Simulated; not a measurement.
# Offsets and T(E) for GaAs/GaP, part 4 of 5

Wanted: offsets, T(E) and decay with thickness for GaAs/GaP. The lead is GaAs zinc blende(001) and the layer set into it GaP zinc blende(001), on a common net of side 4.066 Å (+0.0 % and +4.4 % against typed lattice constants near PBE's). Layer spacings come from each crystal relaxed along the normal on that net, and the joins take bond lengths estimated from both crystals. The first steps treat the bulk crystals alone. r2SCAN has lattice constants of its own, so the true strain differs.

r2SCAN DFT, plane waves, PAW files (the session's first sound run).

So far. Step 9 (Transmission through the layer, stack GaAs 14 / GaP 12 …): At the listed wavevectors the lead's channels close after -0.41 eV and open again at +0.39 eV (grid energies). At +0.59 eV, 0.2 eV over the upper of these grid energies, the mean transmission is 0.29, and at -0.61 eV it is 0.72. In the worse lead the potential repeats within 0.4 meV, which the program lets pass. Step 11 (Band offsets): The valence offset is -0.20 eV.

### Step 12. The alignment as a diagram

This step: Band alignment, r2SCAN DFT, plane waves, PAW files.

No new run: the edges on one scale.

The band alignment (eV, zero at the valence edge of the left side):

```
               conduction bottom  valence top
GaAs (r2SCAN)               0.72         0.00
 GaP (r2SCAN)               0.78        -0.20
```

### Step 13. Relaxation

This step: r2SCAN DFT, plane waves, PAW files.

The stack is relaxed at a fixed cell, since the spacings at the joins were only estimated. The total length stays as laid. The atoms in the middle of the lead are held.

Input file input.yaml:

```yaml
crystal:
  lattice:
    - [4.066, 0.0, 0.0]
    - [0.0, 4.066, 0.0]
    - [2.033, 2.033, 35.111094265]
  atoms:
    - { symbol: Ga, position: [0.0, 0.0, 0.0] }
    - { symbol: As, position: [0.4801012873, -0.0198987127, 0.0397974255] }
    - { symbol: Ga, position: [0.4602025745, 0.4602025745, 0.0795948509] }
    - { symbol: As, position: [-0.0596961382, 0.4403038618, 0.1193922764] }
    - { symbol: Ga, position: [-0.0795948509, -0.0795948509, 0.1591897018] }
    - { symbol: As, position: [0.4005064364, -0.0994935636, 0.1989871273] }
    - { symbol: Ga, position: [0.3806077236, 0.3806077236, 0.2387845527] }
    - { symbol: As, position: [-0.1392909891, 0.3607090109, 0.2785819782] }
    - { symbol: Ga, position: [-0.1591897018, -0.1591897018, 0.3183794036] }
    - { symbol: As, position: [0.3209115855, -0.1790884145, 0.3581768291] }
    - { symbol: Ga, position: [0.3010128727, 0.3010128727, 0.3979742545] }
    - { symbol: As, position: [-0.21888584, 0.28111416, 0.43777168] }
    - { symbol: Ga, position: [-0.2387845527, -0.2387845527, 0.4775691054] }
    - { symbol: As, position: [0.2413167346, -0.2586832654, 0.5173665309] }
    - { symbol: Ga, position: [0.2206228339, 0.2206228339, 0.5587543322] }
    - { symbol: P, position: [-0.2978343735, 0.2021656265, 0.5956687471] }
    - { symbol: Ga, position: [-0.316291581, -0.316291581, 0.6325831619] }
    - { symbol: P, position: [0.1652512116, -0.3347487884, 0.6694975768] }
    - { symbol: Ga, position: [0.1467940042, 0.1467940042, 0.7064119916] }
    - { symbol: P, position: [-0.3716632032, 0.1283367968, 0.7433264064] }
    - { symbol: Ga, position: [-0.3901204106, -0.3901204106, 0.7802408213] }
    - { symbol: P, position: [0.0914223819, -0.4085776181, 0.8171552361] }
    - { symbol: Ga, position: [0.0729651745, 0.0729651745, 0.854069651] }
    - { symbol: P, position: [-0.4454920329, 0.0545079671, 0.8909840658] }
    - { symbol: Ga, position: [-0.4639492403, -0.4639492403, 0.9278984807] }
    - { symbol: P, position: [0.0175935522, -0.4824064478, 0.9648128955] }
kpoints:
  mp_grid: { grid: [6, 6, 1] }
scf:
  occupations: { method: fixed }
  max_iter: 120
hamiltonian:
  xc: r2scan
relax:
  f_tol: 0.03
  max_steps: 40
  constraints: [{ sites: [2, 3, 4, 5, 6, 7, 8, 9, 10, 11] }]
output:
  forces: true
```

Launch:

```sh
dft run input.yaml --threads 4 --pin off --max-ram 10240MiB --backend cpu --events-out ev --progress --plain --runs-dir out
```

Numbers of over 12 decimals in the logs are rounded to 6 here.

The program printed:

```text
[...]
Crystal: 26 atoms, lattice volume = 580.469 Å³
Basis set: ecut = 500 eV, 14857 PW (Γ), exchange–correlation on 120×120×1080 points (64 copies of the dense FFT grid, shifted against one another)
Bands: 183, of which v1, the nominal top of the filled ones, is band 152 counted from 1 (151 counted from 0)
Symmetry: 1 space group operations
k-points: 20 of 36 (time reversal used)
[...]
SCF iter   1: F=—  HF=-87892.388565 eV  |F-HF|=—  |Δ(HF+E_count)|=         —  Δρ=8.25e-3  dr2=2.79e-1  dr2_τ=6.25e-2  ethr=1.77e-3  ⟨swp⟩=5.5  Hψ=11119  notcnv=0  defer=502
[...]
SCF iter   7: F=-87892.465209 eV  HF=-87892.465210 eV  |F-HF|=1.18e-6  |Δ(HF+E_count)|=   1.58e-5  Δρ=1.80e-5  dr2=3.67e-6  dr2_τ=7.13e-8  ethr=7.40e-9  ⟨swp⟩=4.0  Hψ=11033  notcnv=0
SCF 1 converged in 7 iterations: F = -87892.465209 eV  dr2 = 3.67e-6
[...]
relax step   1: F+E_penalty+E_count = -87892.46520857 eV  Δ(F+E_penalty+E_count) = +0.000e0 eV  max|allowed force component| = 3.986e-1 eV/Å  Δτ_max = 0.0000 Å  (7 SCF iters, dr2 threshold 2.25e-5 eV, accepted)
[...]
SCF iter   7: F=-87892.488369 eV  HF=-87892.488369 eV  |F-HF|=3.79e-8  |Δ(HF+E_count)|=   1.38e-7  Δρ=1.03e-5  dr2=9.79e-7  dr2_τ=1.79e-8  ethr=3.27e-9  ⟨swp⟩=4.0  Hψ=12554  notcnv=0
SCF 2 converged in 7 iterations: F = -87892.488369 eV  dr2 = 9.79e-7
relax step   2: F+E_penalty+E_count = -87892.48836878 eV  Δ(F+E_penalty+E_count) = -2.316e-2 eV  max|allowed force component| = 8.242e-2 eV/Å  Δτ_max = 0.0671 Å  (7 SCF iters, dr2 threshold 9.93e-6 eV, accepted)
SCF iter   1: F=—  HF=-87892.486897 eV  |F-HF|=—  |Δ(HF+E_count)|=         —  Δρ=5.36e-4  dr2=7.98e-4  dr2_τ=1.44e-3  ethr=2.71e-6  ⟨swp⟩=3.9  Hψ=6685  notcnv=0  defer=580
[...]
SCF iter   7: F=-87892.489472 eV  HF=-87892.489472 eV  |F-HF|=2.59e-9  |Δ(HF+E_count)|=   1.31e-8  Δρ=1.19e-6  dr2=1.67e-8  dr2_τ=2.13e-10  ethr=3.29e-11  ⟨swp⟩=4.0  Hψ=12821  notcnv=0
SCF 3 converged in 7 iterations: F = -87892.489472 eV  dr2 = 1.67e-8
[...]
relax step   3: F+E_penalty+E_count = -87892.48947209 eV  Δ(F+E_penalty+E_count) = -1.103e-3 eV  max|allowed force component| = 1.054e-2 eV/Å  Δτ_max = 0.0072 Å  (7 SCF iters, accepted)
[...]
SCF iter   2: F=-87892.489472 eV  HF=-87892.489472 eV  |F-HF|=1.73e-9  |Δ(HF+E_count)|=   3.93e-9  Δρ=7.41e-7  dr2=4.54e-9  dr2_τ=3.79e-11  ethr=5.50e-12  ⟨swp⟩=3.3  Hψ=9606  notcnv=0
SCF 4 converged in 2 iterations: F = -87892.489472 eV  dr2 = 4.54e-9
SCF converged after 2 iterations
Free energy (F): -87892.489472 eV
[...]
Internal energy: -87892.489472 eV  (E = F + TS)
E sigma→0 (E₀):  -87892.489472 eV
Fermi energy:    7.206413 eV
[...]
--- Forces (eV/Å), atoms counted from 1 ---
  atom   1  Ga    -0.00000028    -0.00000166     0.00529248
  atom   2  As     0.00000201    -0.00000035    -0.01053428
  atom   3  Ga    -0.00000106    -0.00000472     0.00786607
  atom   4  As    -0.00000346     0.00000112     0.00165759
  atom   5  Ga     0.00000011    -0.00000125    -0.00015386
  atom   6  As    -0.00000011     0.00000200    -0.00047057
  atom   7  Ga     0.00000123    -0.00000140    -0.00016555
  atom   8  As    -0.00000055     0.00000207     0.00038149
  atom   9  Ga     0.00000174    -0.00000116    -0.00062560
  atom  10  As    -0.00000262     0.00000015     0.00126819
  atom  11  Ga     0.00000196    -0.00000123    -0.00053942
  atom  12  As    -0.00000540    -0.00000136     0.00124394
  atom  13  Ga     0.00000089     0.00000006     0.00038373
  atom  14  As    -0.00000119     0.00000093    -0.00741756
  atom  15  Ga     0.00000274    -0.00000075     0.00720420
  atom  16  P     -0.00000086     0.00000450    -0.00257578
  atom  17  Ga     0.00000203    -0.00000333    -0.00204400
  atom  18  P     -0.00000092     0.00000231    -0.00068781
  atom  19  Ga     0.00000137    -0.00000311     0.00154157
  atom  20  P     -0.00000109     0.00000371    -0.00066153
  atom  21  Ga     0.00000198    -0.00000276     0.00117769
  atom  22  P     -0.00000274     0.00000267    -0.00107798
  atom  23  Ga     0.00000304    -0.00000269     0.00062515
  atom  24  P     -0.00000431     0.00000270    -0.00405362
  atom  25  Ga     0.00000259    -0.00000397     0.00889966
  atom  26  P     -0.00000179     0.00000431    -0.00658741
  max |Σ_I F_I| component: 5.32e-5 eV/Å
--- Relaxed structure (3 steps of the walk, 3 accepted, 0 SCFs on fresh bases) ---
  F+E_penalty+E_count = -87892.48947209 eV   max|allowed force component| = 1.054e-2 eV/Å
  atoms:
    - { symbol: Ga, position: [-7.628572280539796e-5, -7.73240983126432e-5, 0.00015108] }
    - { symbol: As, position: [0.480045, -0.019954, 0.039909] }
    - { symbol: Ga, position: [0.460203, 0.46020257455, 0.0795948509] }
    - { symbol: As, position: [-0.0596961382, 0.440304, 0.1193922764] }
    - { symbol: Ga, position: [-0.079595, -0.079595, 0.1591897018] }
    - { symbol: As, position: [0.400506, -0.099494, 0.198987] }
    - { symbol: Ga, position: [0.380608, 0.380608, 0.238785] }
    - { symbol: As, position: [-0.139291, 0.360709, 0.278582] }
    - { symbol: Ga, position: [-0.159190, -0.1591897018, 0.3183794036] }
    - { symbol: As, position: [0.32091158545, -0.179088, 0.358177] }
    - { symbol: Ga, position: [0.301013, 0.301013, 0.397974] }
    - { symbol: As, position: [-0.218886, 0.281114, 0.437772] }
    - { symbol: Ga, position: [-0.238787, -0.238787, 0.477574] }
    - { symbol: As, position: [0.241343, -0.258657, 0.517313] }
    - { symbol: Ga, position: [0.221486, 0.221485, 0.557029] }
    - { symbol: P, position: [-0.297012, 0.202987, 0.594025] }
    - { symbol: Ga, position: [-0.315496, -0.315497, 0.630992] }
    - { symbol: P, position: [0.166056, -0.333945, 0.667888] }
    - { symbol: Ga, position: [0.147607, 0.147605, 0.704786] }
    - { symbol: P, position: [-0.370848, 0.129151, 0.741697] }
    - { symbol: Ga, position: [-0.389298, -0.389300, 0.778597] }
    - { symbol: P, position: [0.092247, -0.407754, 0.815506] }
    - { symbol: Ga, position: [0.073796, 0.073794, 0.852410] }
    - { symbol: P, position: [-0.444659, 0.055339, 0.889320] }
    - { symbol: Ga, position: [-0.463099, -0.463100, 0.926196] }
    - { symbol: P, position: [0.018405, -0.481596, 0.963188] }
```

Wall time 6.5 min (4 threads of Arm Neoverse V1, shared host); peak memory 4.1 GiB.

Relaxation path:

```csv
step,energy less that of the first step (eV),largest force component (eV/Å)
1,0.0000,0.3986
2,-0.0232,0.0824
3,-0.0243,0.0105
```

The atoms that moved most (Å):

```csv
atom,dx,dy,dz,length
Ga15,0.000,0.000,-0.061,0.061
Ga25,0.000,0.000,-0.060,0.060
P24,0.000,0.000,-0.058,0.058
Ga23,0.000,0.000,-0.058,0.058
P22,0.000,0.000,-0.058,0.058
P16,0.000,0.000,-0.058,0.058
Ga21,0.000,0.000,-0.058,0.058
P20,0.000,0.000,-0.057,0.057
```

The relaxed structure:

```cif
data_structure
_symmetry_space_group_name_H-M 'P 1'
_symmetry_Int_Tables_number 1
_cell_length_a 4.0660
_cell_length_b 4.0660
_cell_length_c 35.2286
_cell_angle_alpha 86.692
_cell_angle_beta 86.692
_cell_angle_gamma 90.000
_cell_volume 580.47
loop_
_atom_site_label
_atom_site_type_symbol
_atom_site_fract_x
_atom_site_fract_y
_atom_site_fract_z
_atom_site_occupancy
Ga1 Ga 0.99992 0.99992 0.00015 1
As2 As 0.48004 0.98005 0.03991 1
Ga3 Ga 0.46020 0.46020 0.07959 1
As4 As 0.94030 0.44030 0.11939 1
Ga5 Ga 0.92041 0.92041 0.15919 1
As6 As 0.40051 0.90051 0.19899 1
Ga7 Ga 0.38061 0.38061 0.23878 1
As8 As 0.86071 0.36071 0.27858 1
Ga9 Ga 0.84081 0.84081 0.31838 1
As10 As 0.32091 0.82091 0.35818 1
Ga11 Ga 0.30101 0.30101 0.39797 1
As12 As 0.78111 0.28111 0.43777 1
Ga13 Ga 0.76121 0.76121 0.47757 1
As14 As 0.24134 0.74134 0.51731 1
Ga15 Ga 0.22149 0.22149 0.55703 1
P16 P 0.70299 0.20299 0.59402 1
Ga17 Ga 0.68450 0.68450 0.63099 1
P18 P 0.16606 0.66605 0.66789 1
Ga19 Ga 0.14761 0.14761 0.70479 1
P20 P 0.62915 0.12915 0.74170 1
Ga21 Ga 0.61070 0.61070 0.77860 1
P22 P 0.09225 0.59225 0.81551 1
Ga23 Ga 0.07380 0.07379 0.85241 1
P24 P 0.55534 0.05534 0.88932 1
Ga25 Ga 0.53690 0.53690 0.92620 1
P26 P 0.01841 0.51840 0.96319 1
```

Numbers from this step:

```yaml
free_energy: -87892.4895 eV
fermi_energy: 7.206 eV
```

The largest force component on a free atom ends at 0.011 eV/Å.

### Step 14. T(E) with relaxed joins, stack GaAs 14 / GaP 12, barrier thickness 15.49 Å

This step: r2SCAN DFT, plane waves, PAW files; ballistic transmission by layer matching, the first crystal as both leads.

T(E) again on the relaxed positions.

Input file input.yaml:

```yaml
crystal:
  lattice:
    - [4.066, 0.0, 0.0]
    - [0.0, 4.066, 0.0]
    - [2.033, 2.033, 35.111094265]
  atoms:
    - { symbol: Ga, position: [-7.62857e-05, -7.73241e-05, 0.0001510799] }
    - { symbol: As, position: [0.4800449994, -0.0199544827, 0.0399087077] }
    - { symbol: Ga, position: [0.4602025746, 0.4602025746, 0.0795948509] }
    - { symbol: As, position: [-0.0596961382, 0.4403038618, 0.1193922764] }
    - { symbol: Ga, position: [-0.0795948509, -0.0795948509, 0.1591897018] }
    - { symbol: As, position: [0.4005064364, -0.0994935636, 0.1989871273] }
    - { symbol: Ga, position: [0.3806077237, 0.3806077236, 0.2387845527] }
    - { symbol: As, position: [-0.1392909891, 0.3607090109, 0.2785819782] }
    - { symbol: Ga, position: [-0.1591897018, -0.1591897018, 0.3183794036] }
    - { symbol: As, position: [0.3209115854, -0.1790884146, 0.3581768291] }
    - { symbol: Ga, position: [0.3010128728, 0.3010128727, 0.3979742545] }
    - { symbol: As, position: [-0.21888584, 0.28111416, 0.43777168] }
    - { symbol: Ga, position: [-0.2387870554, -0.2387869934, 0.47757381] }
    - { symbol: As, position: [0.2413434703, -0.2586565335, 0.517312547] }
    - { symbol: Ga, position: [0.2214856477, 0.2214851221, 0.5570293252] }
    - { symbol: P, position: [-0.2970120538, 0.2029871558, 0.5940245301] }
    - { symbol: Ga, position: [-0.3154956425, -0.3154970458, 0.6309923799] }
    - { symbol: P, position: [0.1660562211, -0.3339453933, 0.6678882178] }
    - { symbol: Ga, position: [0.1476070715, 0.1476054724, 0.7047862493] }
    - { symbol: P, position: [-0.3708484279, 0.1291505341, 0.7416967992] }
    - { symbol: Ga, position: [-0.3892981161, -0.3892996783, 0.778596847] }
    - { symbol: P, position: [0.0922474041, -0.4077541601, 0.8155055527] }
    - { symbol: Ga, position: [0.0737957313, 0.0737936561, 0.8524096605] }
    - { symbol: P, position: [-0.4446593759, 0.0553390158, 0.8893196242] }
    - { symbol: Ga, position: [-0.4630985211, -0.4630996212, 0.9261964754] }
    - { symbol: P, position: [0.0184053848, -0.481595797, 0.9631880444] }
kpoints:
  mp_grid: { grid: [6, 6, 1] }
scf:
  occupations: { method: fermi_dirac, width: 0.02585 }
  max_iter: 120
hamiltonian:
  xc: r2scan
output:
  eigenvalues: true
  dos: null
  transmission:
    leads: [[6, 8]]
    kpoints: [[0.0, 0.0]]
    e_range: [-1.86, 2.34]
    de: 0.05
  write_potential: true
  write_density: true
  volumetric_format: npy
checkpoint:
  write: relaxed.run
  compress: false
  write_wavefunctions: false
```

The program printed:

```text
Warning: the atoms were moved onto the symmetric positions of the space group found under crystal.symmetry.tolerance 1.0e-5 (fractional; no operation is sought that the atoms, as they stand in a round, miss by more than twice it, and no atom is moved by as much as it), and the run uses the moved positions. Before a round's move an operation carried an atom to 1.13e-5 Å from where it should land, the largest such dist [...]
[...]
Crystal: 26 atoms, lattice volume = 580.469 Å³
Basis set: ecut = 500 eV, 14857 PW (Γ), exchange–correlation on 120×120×1080 points (64 copies of the dense FFT grid, shifted against one another)
Bands: 183, of which v1, the nominal top of the filled ones, is band 152 counted from 1 (151 counted from 0)
Symmetry: 1 space group operations
k-points: 20 of 36 (time reversal used)
[...]
SCF iter   1: F=—  HF=-87892.409779 eV  |F-HF|=—  |Δ(HF+E_count)|=         —  Δρ=8.33e-3  dr2=2.66e-1  dr2_τ=6.24e-2  ethr=1.77e-3  ⟨swp⟩=6.5  Hψ=14023  notcnv=0  defer=55
[...]
SCF iter   9: F=-87892.489472 eV  HF=-87892.489472 eV  |F-HF|=6.89e-8  |Δ(HF+E_count)|=   1.64e-7  Δρ=2.35e-6  dr2=3.89e-8  dr2_τ=7.01e-10  ethr=3.29e-11  ⟨swp⟩=10.4  Hψ=16410  notcnv=0
SCF 1 converged in 9 iterations: F = -87892.489472 eV  dr2 = 3.89e-8
[...]
transmission: 12 of 48 steps passed
transmission: 20 of 48 steps passed
[...]
transmission: 48 of 48 steps passed
SCF converged after 9 iterations
Free energy (F): -87892.489472 eV
[...]
Internal energy: -87892.489472 eV  (E = F + TS)
E sigma→0 (E₀):  -87892.489472 eV
Fermi energy:    7.690930 eV
[...]
--- Band table (eV; the first three rows and the last of 20) ---
  k-point 0: bands = [... 148 lower, 6.6824, 7.0013, 7.0022, 7.2064, 8.1884, 8.2081, 8.2322, 8.4512, ... 27 higher]
  k-point 1: bands = [... 148 lower, 6.6150, 6.7756, 6.7941, 6.8807, 8.6044, 8.7895, 9.0262, 9.1350, ... 27 higher]
  k-point 2: bands = [... 148 lower, 6.2238, 6.3062, 6.3366, 6.4790, 8.7024, 8.8008, 8.8569, 9.0180, ... 27 higher]
  k-point 19: bands = [... 148 lower, 4.4553, 4.4730, 4.4978, 4.5318, 9.0411, 9.1715, 9.1927, 9.2527, ... 27 higher]
--- Transmission ---
  basis      : 177 plane waves across, 48 finite elements along
  points     : 1, as listed
[...]
channels       : 0.000000e0 a spin
[...]
slowest decay  : 0.0434 /Å at (0.0000, 0.0000)
  junction   : crystal 0 to crystal 0, 10.48 to 42.80 Å
    transmission   : 0.000000e0 a spin
[...]
```

The job ended after 3.5 min (4 threads; peak memory 4.3 GiB).

Numbers from this step:

* Fermi energy: 7.691 eV
* potential step in the lower lead: 1 meV

One spin. Transmission, mean over the listed wavevectors against energy, zero at the Fermi level:

| energy (eV) | transmission, mean over the listed wavevectors |
| --- | --- |
| -1.86 | 2.81 |
| -1.76 | 2.73 |
| -1.61 | 2.73 |
| -1.51 | 2.84 |
| -1.41 | 2.99 |
| -1.31 | 2.85 |
| -1.16 | 1.86 |
| -1.06 | 1.35 |
| -0.96 | 1.09 |
| -0.86 | 0.954 |
| -0.71 | 0.835 |
| -0.61 | 0.775 |
| -0.51 | 0.698 |
| -0.36 | 0 |
| -0.26 | 0 |
| -0.16 | 0 |
| -0.06 | 0 |
| -0.01 | 0 |
| 0.09 | 0 |
| 0.19 | 0 |
| 0.29 | 0 |
| 0.39 | 0.128 |
| 0.54 | 0.258 |
| 0.64 | 0.315 |
| 0.74 | 0.395 |
| 0.84 | 0.626 |
| 0.99 | 0.516 |
| 1.09 | 1.98 |
| 1.14 | 1.99 |
| 1.19 | 1.45 |
| 1.34 | 2.32 |
| 1.44 | 2.44 |
| 1.54 | 2.59 |
| 1.64 | 2.71 |
| 1.69 | 2.72 |
| 1.79 | 2.62 |
| 1.89 | 2.42 |
| 1.99 | 2.23 |
| 2.09 | 2.01 |
| 2.24 | 1.000 |
| 2.34 | 1.000 |

At the listed wavevectors the lead's channels close after -0.46 eV and open again at +0.34 eV (grid energies). At +0.54 eV, 0.2 eV over the upper of these grid energies, the mean transmission is 0.26, and at -0.66 eV it is 0.80. In the worse lead the potential repeats within 1 meV, which the program lets pass.

### Step 15. Band offsets on the relaxed joins

This step: Band offsets by the line-up of averaged potentials, r2SCAN DFT, plane waves, PAW files.

The spacings at the joins set the interface dipole, so the alignment is repeated on the relaxed stack.

Input file align.yaml:

```yaml
offset:
  left: { bulk: { run: GaAs.run }, window: [6.316, 11.905], period: 2.7947 }
  right: { bulk: { run: GaP.run }, window: [24.135, 29.299], period: 2.5922 }
  interface: { run: relaxed.run, axis: 3 }
```

Launch:

```sh
dft align-bands align.yaml -- --threads 4 --pin off
```

The program printed:

```text
valence offset -0.140 eV, conduction offset +0.113 eV (right less left)
[...]
line-up -1.7845 eV
```

Wall time 0.09 s (4 threads).

This step gave:

```yaml
valence_band_offset: -0.1396 eV
conduction_band_offset: 0.1126 eV
line_up_of_the_mean_potentials: -1.784 eV
climb_of_the_potential_across_the_left_window: -7.04e-4 eV
climb_of_the_potential_across_the_right_window: 4.83e-5 eV
```

The valence offset is -0.14 eV. Inside the windows the averaged potential varies by 0.0011 eV at most, within the program's limit of 0.03 eV. By hand: the valence edge lies +1.629 eV from the mean potential in the first crystal and +3.274 eV in the second, and the means differ by -1.784 eV across the join, so the offset is (+3.274) − (+1.629) + (-1.784) = -0.140 eV.

[end of part 4 of 5]

[Logs are printed without paths, hosts, clocks, repeated set-up lines and the standing remarks that a program may print on its own settings, such as how far it seeks lower states.]

[Hosts, paths, dates, database ids (printed as entryN), source tags and the programs' standing remarks are cut or masked in the printed files.]
